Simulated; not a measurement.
# Y on Al(100): change of the work function, part 2 of 4

Aim: the work function of Al(100) at several coverages of Y (hollow site), and the dipole that each adsorbate carries.

Plane-wave DFT, PBE, built-in PAW.

So far, work function, upper face (eV): step 2 (the clean slab) 4.29.

## 3. The covered slab, k-mesh 4×4×1, coverage 0.111 ML

System of this step: YAl36 (Y/Al(100)). The cell holds 37 atoms: 36 Al and 1 Y. Cell: a = 8.591 Å, b = 8.591 Å, c = 26.568 Å, α = 90.0°, β = 90.0°, γ = 90.0°. Vacuum lies along c.

The clean slab as it ended is repeated in the plane and the adsorbate is set on one face; the cell's size fixes the coverage, and the k-mesh shrinks with it to keep the sampling density about even. Adsorbate and upper layers relax, since the dipole depends on the height.

input.yaml

```yaml
crystal:
  lattice:
    - [8.5913473914, 0.0, 0.0]
    - [0.0, 8.5913473914, 0.0]
    - [0.0, 0.0, 26.5679268843]
  atoms:
    - { symbol: Al, position: [0.1666666667, 0.1666666667, 0.3387543198] }
    - { symbol: Al, position: [0.0, 0.0, 0.4149740417] }
    - { symbol: Al, position: [0.1666666667, 0.1666666667, 0.4906040429] }
    - { symbol: Al, position: [0.0, 0.0, 0.5678233875] }
    - { symbol: Al, position: [0.1666666667, 0.5, 0.3387543198] }
    - { symbol: Al, position: [0.0, 0.3333333333, 0.4149740417] }
    - { symbol: Al, position: [0.1666666667, 0.5, 0.4906040429] }
    - { symbol: Al, position: [0.0, 0.3333333333, 0.5678233875] }
    - { symbol: Al, position: [0.1666666667, 0.8333333333, 0.3387543198] }
    - { symbol: Al, position: [0.0, 0.6666666667, 0.4149740417] }
    - { symbol: Al, position: [0.1666666667, 0.8333333333, 0.4906040429] }
    - { symbol: Al, position: [0.0, 0.6666666667, 0.5678233875] }
    - { symbol: Al, position: [0.5, 0.1666666667, 0.3387543198] }
    - { symbol: Al, position: [0.3333333333, 0.0, 0.4149740417] }
    - { symbol: Al, position: [0.5, 0.1666666667, 0.4906040429] }
    - { symbol: Al, position: [0.3333333333, 0.0, 0.5678233875] }
    - { symbol: Al, position: [0.5, 0.5, 0.3387543198] }
    - { symbol: Al, position: [0.3333333333, 0.3333333333, 0.4149740417] }
    - { symbol: Al, position: [0.5, 0.5, 0.4906040429] }
    - { symbol: Al, position: [0.3333333333, 0.3333333333, 0.5678233875] }
    - { symbol: Al, position: [0.5, 0.8333333333, 0.3387543198] }
    - { symbol: Al, position: [0.3333333333, 0.6666666667, 0.4149740417] }
    - { symbol: Al, position: [0.5, 0.8333333333, 0.4906040429] }
    - { symbol: Al, position: [0.3333333333, 0.6666666667, 0.5678233875] }
    - { symbol: Al, position: [0.8333333333, 0.1666666667, 0.3387543198] }
    - { symbol: Al, position: [0.6666666667, 0.0, 0.4149740417] }
    - { symbol: Al, position: [0.8333333333, 0.1666666667, 0.4906040429] }
    - { symbol: Al, position: [0.6666666667, 0.0, 0.5678233875] }
    - { symbol: Al, position: [0.8333333333, 0.5, 0.3387543198] }
    - { symbol: Al, position: [0.6666666667, 0.3333333333, 0.4149740417] }
    - { symbol: Al, position: [0.8333333333, 0.5, 0.4906040429] }
    - { symbol: Al, position: [0.6666666667, 0.3333333333, 0.5678233875] }
    - { symbol: Al, position: [0.8333333333, 0.8333333333, 0.3387543198] }
    - { symbol: Al, position: [0.6666666667, 0.6666666667, 0.4149740417] }
    - { symbol: Al, position: [0.8333333333, 0.8333333333, 0.4906040429] }
    - { symbol: Al, position: [0.6666666667, 0.6666666667, 0.5678233875] }
    - { symbol: "Y", position: [0.1666666667, 0.1666666667, 0.6612456802] }
kpoints:
  mp_grid: { grid: [4, 4, 1] }
hamiltonian:
  xc: pbe
scf:
  occupations: { method: fermi_dirac, width: 0.1 }
  convergence: { dr2_threshold: 1.0e-08 }
efield:
  axis: 3
  dipole_correction: true
  ramp_position: 0.97
  ramp_width: 0.06
relax:
  f_tol: 0.02
  max_steps: 60
  constraints:
    - { sites: [0, 1, 4, 5, 8, 9, 12, 13, 16, 17, 20, 21, 24, 25, 28, 29, 32, 33] }
output:
  write_potential: true
  write_density: true
  volumetric_format: npy
```

Launch:

```sh
dft run input.yaml --threads 2 --pin off --max-ram 4096MiB --backend cpu --events-out ev --progress --plain --runs-dir out
```

Numbers of over 12 decimals in the logs are rounded to 6 here.

Output:

```text
[...]
Crystal: 37 atoms, lattice volume = 1961.012 Å³
Basis set: ecut = 420 eV, 38337 PW (Γ), exchange–correlation on 120×120×360 points (8 copies of the dense FFT grid, shifted against one another)
Bands: 97, of which v1, the nominal top of the filled ones, is band 60 counted from 1 (59 counted from 0)
Symmetry: 8 space group operations
[...]
k-points: 6 of 16
[...]
SCF iter   1: F=—  HF=-23189.350099 eV  |F-HF|=—  |Δ(HF+E_count)|=         —  Δρ=1.28e-3  dr2=3.06e-1  ethr=1.77e-3  p=0.501 e·Å  D=4.62e-2 V/Å  ΔV_dip=-1.23 eV  dr2_dipole=5.22e-2  V_vac-E_F(+/−)=2.94/4.17 eV  ⟨swp⟩=17.7  Hψ=4495  notcnv=0  defer=4
[...]
SCF iter  10: F=-23189.352176 eV  HF=-23189.352176 eV  |F-HF|=7.24e-10  |Δ(HF+E_count)|=   2.18e-8  Δρ=1.48e-7  dr2=1.63e-9  ethr=8.40e-12  p=0.596 e·Å  D=5.50e-2 V/Å  ΔV_dip=-1.46 eV  dr2_dipole=3.07e-11  V_vac-E_F(+/−)=2.86/4.32 eV  ⟨swp⟩=10.5  Hψ=3640  notcnv=0
SCF 1 converged in 10 iterations: F = -23189.352176 eV  dr2 = 1.63e-9
[...]
relax step   1: F+E_penalty+E_count = -23189.35217642 eV  Δ(F+E_penalty+E_count) = +0.000e0 eV  max|allowed force component| = 1.731e0 eV/Å  Δτ_max = 0.0000 Å  (10 SCF iters, accepted)
[...]
SCF iter   1: F=—  HF=-23189.694123 eV  |F-HF|=—  |Δ(HF+E_count)|=         —  Δρ=2.29e-3  dr2=4.28e-1  ethr=2.92e-4  p=0.596 e·Å  D=5.50e-2 V/Å  ΔV_dip=-1.46 eV  dr2_dipole=5.15e-2  V_vac-E_F(+/−)=2.87/4.33 eV  ⟨swp⟩=1.7  Hψ=2076  notcnv=0  defer=11
[...]
eigensolver tolerance schedule calibrated: the retry pair's looser diagonalisation under-reported the residual by θ = 0.19 (0.18/decade); ethr = c·dr2/N_el runs at the constant in force after the calibration composes with the one it found (an armed cap, an earlier calibration), c = 3.0e-2
[...]
SCF iter   2: F=—  HF=-23189.649321 eV  |F-HF|=—  |Δ(HF+E_count)|=   4.48e-2  Δρ=6.44e-4  dr2=1.54e-2  ethr=1.09e-4  p=0.652 e·Å  D=6.02e-2 V/Å  ΔV_dip=-1.60 eV  dr2_dipole=2.02e-5  V_vac-E_F(+/−)=2.72/4.32 eV  ⟨swp⟩=3.0  Hψ=1120  notcnv=0  defer=11
[...]
SCF iter   9: F=-23189.651638 eV  HF=-23189.651638 eV  |F-HF|=6.91e-11  |Δ(HF+E_count)|=   1.34e-8  Δρ=2.28e-7  dr2=6.67e-9  ethr=2.54e-12  p=0.662 e·Å  D=6.11e-2 V/Å  ΔV_dip=-1.62 eV  dr2_dipole=1.33e-9  V_vac-E_F(+/−)=2.69/4.32 eV  ⟨swp⟩=8.2  Hψ=3910  notcnv=0
SCF 2 converged in 9 iterations: F = -23189.651638 eV  dr2 = 6.67e-9
relax step   2: F+E_penalty+E_count = -23189.65163827 eV  Δ(F+E_penalty+E_count) = -2.995e-1 eV  max|allowed force component| = 1.000e0 eV/Å  Δτ_max = 0.1948 Å  (9 SCF iters, accepted)
[...]
SCF iter   9: F=-23189.763271 eV  HF=-23189.763271 eV  |F-HF|=1.05e-9  |Δ(HF+E_count)|=   1.18e-8  Δρ=1.47e-7  dr2=2.65e-9  ethr=2.87e-12  p=0.676 e·Å  D=6.24e-2 V/Å  ΔV_dip=-1.66 eV  dr2_dipole=8.54e-10  V_vac-E_F(+/−)=2.66/4.31 eV  ⟨swp⟩=10.8  Hψ=3737  notcnv=0
SCF 3 converged in 9 iterations: F = -23189.763271 eV  dr2 = 2.65e-9
relax step   3: F+E_penalty+E_count = -23189.76327132 eV  Δ(F+E_penalty+E_count) = -1.116e-1 eV  max|allowed force component| = 1.175e-1 eV/Å  Δτ_max = 0.1948 Å  (9 SCF iters, accepted)
[...]
relax step   4: F+E_penalty+E_count = -23189.78713117 eV  Δ(F+E_penalty+E_count) = -2.386e-2 eV  max|allowed force component| = 5.294e-2 eV/Å  Δτ_max = 0.0873 Å  (9 SCF iters, accepted)
SCF iter   1: F=—  HF=-23189.788083 eV  |F-HF|=—  |Δ(HF+E_count)|=         —  Δρ=2.26e-4  dr2=8.03e-3  ethr=1.22e-4  p=0.660 e·Å  D=6.09e-2 V/Å  ΔV_dip=-1.62 eV  dr2_dipole=3.93e-4  V_vac-E_F(+/−)=2.70/4.32 eV  ⟨swp⟩=2.2  Hψ=1125  notcnv=0  defer=15
[...]
SCF iter   7: F=-23189.788660 eV  HF=-23189.788660 eV  |F-HF|=5.70e-9  |Δ(HF+E_count)|=   7.35e-8  Δρ=3.67e-7  dr2=4.75e-9  ethr=8.40e-12  p=0.658 e·Å  D=6.07e-2 V/Å  ΔV_dip=-1.61 eV  dr2_dipole=1.05e-9  V_vac-E_F(+/−)=2.70/4.31 eV  ⟨swp⟩=10.5  Hψ=3851  notcnv=0
SCF 5 converged in 7 iterations: F = -23189.788660 eV  dr2 = 4.75e-9
relax step   5: F+E_penalty+E_count = -23189.78865987 eV  Δ(F+E_penalty+E_count) = -1.529e-3 eV  max|allowed force component| = 9.441e-3 eV/Å  Δτ_max = 0.0152 Å  (7 SCF iters, accepted)
NSCF: frozen V_eff on 6 k-points
the band table was solved once a step of the walk had ended and its energy, with any forces and stress, was formed, with the checks that follow a solve (3741 applications of the Hamiltonian). They found nothing against the state; the energy, forces and stress were not computed again (output.eigenvalues in the input reference)
WARN: The input density's exchange-correlation potential varies sharply where the density is thin. Do not read a vacuum level from v_tot or v_xc, or from such a field of the output density. On a cell that repeats whose density bears no net charge and no dipole along the vacuum's axis use v_es (v_loc + v_h of the components); under efield.dipole_correction with no amplitude use v_es + v_field, which holds any external [...]
SCF converged after 7 iterations
Free energy (F): -23189.788660 eV
[...]
Internal energy: -23189.177790 eV  (E = F + TS)
E sigma→0 (E₀):  -23189.483225 eV
Entropy (-TS):   -0.610870 eV (-16.510 meV/atom)
Fermi energy:    0.212322 eV
Dipole field:    D = 0.060748 V/Å  (p = 0.658345 e·Å, saw-weighted, corrected)
Work function:   Φ+ = 2.6997 eV   Φ− = 4.3137 eV
[...]
--- Forces (eV/Å), atoms counted from 1 ---
  atom   1  Al    -0.00000000     0.00000000    -0.04440677
  atom   2  Al    -0.02147518    -0.02147518     0.12641000
  atom   3  Al     0.00000000     0.00000000     0.00648006
  atom   4  Al    -0.00141904    -0.00141904    -0.00389716
  atom   5  Al     0.00000000     0.04242553    -0.06825260
  atom   6  Al    -0.02147518     0.02147518     0.12641000
  atom   7  Al     0.00000000    -0.00476924     0.00844286
  atom   8  Al    -0.00141904     0.00141904    -0.00389716
  atom   9  Al     0.00000000    -0.04242553    -0.06825260
  atom  10  Al    -0.01491401     0.00000000     0.05548913
  atom  11  Al     0.00000000     0.00476924     0.00844286
  atom  12  Al     0.00054730     0.00000000    -0.00944057
  atom  13  Al     0.04242553     0.00000000    -0.06825260
  atom  14  Al     0.02147518    -0.02147518     0.12641000
  atom  15  Al    -0.00476924     0.00000000     0.00844286
  atom  16  Al     0.00141904    -0.00141904    -0.00389716
  atom  17  Al     0.01264087     0.01264087    -0.09935467
  atom  18  Al     0.02147518     0.02147518     0.12641000
  atom  19  Al    -0.00346116    -0.00346116     0.00867227
  atom  20  Al     0.00141904     0.00141904    -0.00389716
  atom  21  Al     0.01264087    -0.01264087    -0.09935467
  atom  22  Al     0.01491401     0.00000000     0.05548913
  atom  23  Al    -0.00346116     0.00346116     0.00867227
  atom  24  Al    -0.00054730     0.00000000    -0.00944057
  atom  25  Al    -0.04242553     0.00000000    -0.06825260
  atom  26  Al     0.00000000    -0.01491401     0.05548913
  atom  27  Al     0.00476924     0.00000000     0.00844286
  atom  28  Al     0.00000000     0.00054730    -0.00944057
  atom  29  Al    -0.01264087     0.01264087    -0.09935467
  atom  30  Al     0.00000000     0.01491401     0.05548913
  atom  31  Al     0.00346116    -0.00346116     0.00867227
  atom  32  Al     0.00000000    -0.00054730    -0.00944057
  atom  33  Al    -0.01264087    -0.01264087    -0.09935467
  atom  34  Al     0.00000000     0.00000000    -0.03014621
  atom  35  Al     0.00346116     0.00346116     0.00867227
  atom  36  Al     0.00000000     0.00000000    -0.00489424
  atom  37  Y      0.00000000     0.00000000     0.00065912
  max |Σ_I F_I| component: 3.10e-5 eV/Å
--- Band table (eV; the first three rows and the last of 6) ---
  k-point 0: bands = [... 56 lower, -0.1002, -0.0820, 0.0083, 0.0083, 0.0155, 0.0265, 0.1176, 0.1176, ... 33 higher]
  k-point 1: bands = [... 56 lower, -0.0496, 0.0146, 0.2185, 0.2550, 0.5591, 0.5720, 0.5981, 0.6440, ... 33 higher]
  k-point 2: bands = [... 56 lower, 0.0117, 0.0987, 0.2542, 0.2662, 0.3004, 0.5053, 0.7999, 0.8870, ... 33 higher]
  k-point 5: bands = [... 56 lower, 0.2018, 0.3634, 0.3871, 0.5451, 0.5460, 0.6686, 0.6686, 0.6764, ... 33 higher]
--- Relaxed structure (5 steps of the walk, 5 accepted, 0 SCFs on fresh bases) ---
  F+E_penalty+E_count = -23189.78865987 eV   max|allowed force component| = 9.441e-3 eV/Å
  atoms:
    - { symbol: Al, position: [0.166667, 0.166667, 0.3387543198] }
    - { symbol: Al, position: [1.6666659794015235e-11, 1.6666659794015235e-11, 0.414974] }
    - { symbol: Al, position: [0.166667, 0.166667, 0.493594] }
    - { symbol: Al, position: [-0.00806545, -0.00806545, 0.567099] }
    - { symbol: Al, position: [0.166667, 0.500000, 0.3387543198] }
    - { symbol: Al, position: [1.6666659794015235e-11, 0.333333, 0.414974] }
    - { symbol: Al, position: [0.166667, 0.501059, 0.490546] }
    - { symbol: Al, position: [-0.00806545, 0.341399, 0.567099] }
    - { symbol: Al, position: [0.166667, 0.833333, 0.3387543198] }
    - { symbol: Al, position: [1.6666659794015235e-11, 0.666667, 0.414974] }
    - { symbol: Al, position: [0.166667, 0.832274, 0.490546] }
    - { symbol: Al, position: [0.000535393, 0.666667, 0.568177] }
    - { symbol: Al, position: [0.500000, 0.166667, 0.3387543198] }
    - { symbol: Al, position: [0.333333, 1.6666659794015235e-11, 0.414974] }
    - { symbol: Al, position: [0.501059, 0.166667, 0.490546] }
    - { symbol: Al, position: [0.341399, -0.00806545, 0.567099] }
    - { symbol: Al, position: [0.500000, 0.500000, 0.3387543198] }
    - { symbol: Al, position: [0.333333, 0.333333, 0.414974] }
    - { symbol: Al, position: [0.501113, 0.501113, 0.490558] }
    - { symbol: Al, position: [0.341399, 0.341399, 0.567099] }
    - { symbol: Al, position: [0.500000, 0.833333, 0.3387543198] }
    - { symbol: Al, position: [0.333333, 0.666667, 0.414974] }
    - { symbol: Al, position: [0.501113, 0.832220, 0.490558] }
    - { symbol: Al, position: [0.332798, 0.666667, 0.568177] }
    - { symbol: Al, position: [0.833333, 0.166667, 0.3387543198] }
    - { symbol: Al, position: [0.666667, 1.6666659794015235e-11, 0.414974] }
    - { symbol: Al, position: [0.832274, 0.166667, 0.490546] }
    - { symbol: Al, position: [0.666667, 0.000535393, 0.568177] }
    - { symbol: Al, position: [0.833333, 0.500000, 0.3387543198] }
    - { symbol: Al, position: [0.666667, 0.333333, 0.414974] }
    - { symbol: Al, position: [0.832220, 0.501113, 0.490558] }
    - { symbol: Al, position: [0.666667, 0.332798, 0.568177] }
    - { symbol: Al, position: [0.833333, 0.833333, 0.3387543198] }
    - { symbol: Al, position: [0.666667, 0.666667, 0.414974] }
    - { symbol: Al, position: [0.832220, 0.832220, 0.490558] }
    - { symbol: Al, position: [0.666667, 0.666667, 0.568272] }
    - { symbol: Y, position: [0.166667, 0.166667, 0.643131] }
```

Elapsed: 6.5 min, on 2 threads of Intel Xeon Platinum 8259CL at 2.50GHz (Skylake/Cascade Lake), shared host; peak memory 2.6 GiB.

Relaxation path:

| step | energy less that of the first step (eV) | largest force component (eV/Å) |
| --- | --- | --- |
| 1 | 0.0000 | 1.7313 |
| 2 | -0.2995 | 1.0003 |
| 3 | -0.4111 | 0.1175 |
| 4 | -0.4350 | 0.0529 |
| 5 | -0.4365 | 0.0094 |

Forces are held to the 8 operations that the run works with; a distortion that breaks them can't arise in this run.

The atoms that moved most (Å):

| atom | dx | dy | dz | length |
| --- | --- | --- | --- | --- |
| Y37 | 0.000 | 0.000 | -0.481 | 0.481 |
| Al4 | -0.069 | -0.069 | -0.019 | 0.100 |
| Al16 | 0.069 | -0.069 | -0.019 | 0.100 |
| Al8 | -0.069 | 0.069 | -0.019 | 0.100 |
| Al20 | 0.069 | 0.069 | -0.019 | 0.100 |
| Al3 | 0.000 | 0.000 | 0.079 | 0.079 |
| Al19 | 0.010 | 0.010 | -0.001 | 0.014 |
| Al31 | -0.010 | 0.010 | -0.001 | 0.014 |

The relaxed structure:

```
Al Y
1.0
     8.59135    0.00000    0.00000
     0.00000    8.59135    0.00000
     0.00000    0.00000   26.56793
Al Y
36 1
Direct
  0.16667 0.16667 0.33875
  0.00000 0.00000 0.41497
  0.16667 0.16667 0.49359
  0.99193 0.99193 0.56710
  0.16667 0.50000 0.33875
  0.00000 0.33333 0.41497
  0.16667 0.50106 0.49055
  0.99193 0.34140 0.56710
  0.16667 0.83333 0.33875
  0.00000 0.66667 0.41497
  0.16667 0.83227 0.49055
  0.00054 0.66667 0.56818
  0.50000 0.16667 0.33875
  0.33333 0.00000 0.41497
  0.50106 0.16667 0.49055
  0.34140 0.99193 0.56710
  0.50000 0.50000 0.33875
  0.33333 0.33333 0.41497
  0.50111 0.50111 0.49056
  0.34140 0.34140 0.56710
  0.50000 0.83333 0.33875
  0.33333 0.66667 0.41497
  0.50111 0.83222 0.49056
  0.33280 0.66667 0.56818
  0.83333 0.16667 0.33875
  0.66667 0.00000 0.41497
  0.83227 0.16667 0.49055
  0.66667 0.00054 0.56818
  0.83333 0.50000 0.33875
  0.66667 0.33333 0.41497
  0.83222 0.50111 0.49056
  0.66667 0.33280 0.56818
  0.83333 0.83333 0.33875
  0.66667 0.66667 0.41497
  0.83222 0.83222 0.49056
  0.66667 0.66667 0.56827
  0.16667 0.16667 0.64313
```

This step gave:

```
energy at zero smearing        : -23189.4832 eV
work function, upper face      : 2.700 eV
work function, lower face      : 4.314 eV
dipole along the normal        : 0.6583 e·Å
step between the vacuum levels : -1.614 eV
```

Running mean over 2.025 Å of the planar mean; the ramp of the sawtooth is left out. Electron's electrostatic potential energy less the Fermi level against z:

| z (Å) | electron's electrostatic potential energy less the Fermi level (eV) |
| --- | --- |
| 3.5 | 4.31 |
| 4.0 | 4.31 |
| 4.5 | 4.31 |
| 5.0 | 4.31 |
| 5.5 | 4.30 |
| 6.0 | 4.25 |
| 6.5 | 4.08 |
| 7.0 | 3.51 |
| 7.5 | 1.90 |
| 8.0 | -0.491 |
| 8.5 | -2.79 |
| 9.0 | -4.16 |
| 9.5 | -4.48 |
| 10.0 | -4.54 |
| 10.5 | -4.56 |
| 11.0 | -4.56 |
| 11.5 | -4.57 |
| 12.0 | -4.57 |
| 12.5 | -4.56 |
| 13.0 | -4.54 |
| 13.5 | -4.50 |
| 14.0 | -4.48 |
| 14.5 | -4.44 |
| 15.0 | -4.27 |
| 15.5 | -3.40 |
| 16.0 | -1.79 |
| 16.5 | -0.146 |
| 17.0 | 1.06 |
| 17.5 | 1.49 |
| 18.0 | 1.86 |
| 18.5 | 2.29 |
| 19.0 | 2.55 |
| 19.5 | 2.64 |
| 20.0 | 2.68 |
| 20.5 | 2.69 |
| 21.0 | 2.70 |
| 21.5 | 2.70 |
| 22.0 | 2.70 |
| 22.5 | 2.70 |
| 23.0 | 2.70 |

The relaxation took 5 steps and lowered the energy by 0.44 eV; the largest force on the free atoms ends at 0.0094 eV/Å.

The covered face has 2.70 eV, -1.59 eV against the clean one; the bare back face has moved by +0.01 eV, a measure of how thin the slab is.

(Continued in part 3 of 4.)

[Logs are printed without paths, hosts, clocks, repeated set-up lines and the standing remarks that a program may print on its own settings, such as how far it seeks lower states.]

[Hosts, paths, dates, database ids (printed as entryN), source tags and the programs' standing remarks are cut or masked in the printed files.]

[Maps of the electrostatic potential energy from the program leave out the sawtooth potential of an applied field or a dipole correction, so their vacuum need not be flat; planar profiles and work functions include it.]
